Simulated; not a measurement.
```cif
data_si2p4irwse2
_symmetry_space_group_name_H-M 'P 1'
_symmetry_Int_Tables_number 1
_cell_length_a 3.4693
_cell_length_b 3.4693
_cell_length_c 33.8400
_cell_angle_alpha 90.000
_cell_angle_beta 90.000
_cell_angle_gamma 120.000
_cell_volume 352.73
loop_
_atom_site_label
_atom_site_type_symbol
_atom_site_fract_x
_atom_site_fract_y
_atom_site_fract_z
_atom_site_occupancy
Se1 Se 0.66667 0.33333 0.26596 1
Ir2 Ir 0.00000 0.00000 0.31012 1
Se3 Se 0.33333 0.66667 0.35217 1
P4 P 0.33333 0.66667 0.45761 1
Si5 Si 0.66667 0.33333 0.48773 1
P6 P 0.66667 0.33333 0.55399 1
W7 W 0.33333 0.66667 0.59580 1
P8 P 0.66667 0.33333 0.63762 1
Si9 Si 0.66667 0.33333 0.70388 1
P10 P 0.33333 0.66667 0.73404 1
_calc_subject 'Stack of 1T-IrSe2 under WSi2P4, shifted by a third of the diagonal in a perpendicular field'
_calc_method 'plane-wave DFT, PBE-D3(BJ), built-in PAW (and 1 further level or step)'
_calc_program 'unnamed code'
_calc_settings_of_one_run 'cutoff 420 eV, 18×18×1 k-mesh, smearing width 0.02585 eV, 2 layers, stack of 1T-IrSe2 under WSi2P4, shifted by a third of the diagonal, PAW set soft 2'
_calc_cost '9 runs, 13 min in all on 4 threads of Intel Xeon Platinum 8488C (Sapphire Rapids), shared host (the runs of this entry)'
_calc_notes 'The program’s warnings: xc potential rough in thin density. There is no gap over 0.03 eV, with or without the field. The first relaxation ran with spin and lost its moment, and the later runs have none; other magnetic states were not tried. Spin-orbit coupling is left out, which matters for the bands of elements this heavy. The outer anions sit over the metal atoms, one of several polytypes of such layers and not the lowest for every compound.'
_calc_gap_without_field 'none'
_calc_work_function_upper_face '4.87 eV'
_calc_step_between_the_vacuum_levels '-0.303 eV'
_calc_equivalent_conductor_thickness_atoms_held '17.1 Å'
```

[Logs are printed without paths, hosts, clocks, repeated set-up lines and the standing remarks that a program may print on its own settings, such as how far it seeks lower states.]

[Hosts, paths, dates, database ids (printed as entryN), source tags and the programs' standing remarks are cut or masked in the printed files.]

[Maps of the electrostatic potential energy from the program leave out the sawtooth potential of an applied field or a dipole correction, so their vacuum need not be flat; planar profiles and work functions include it.]
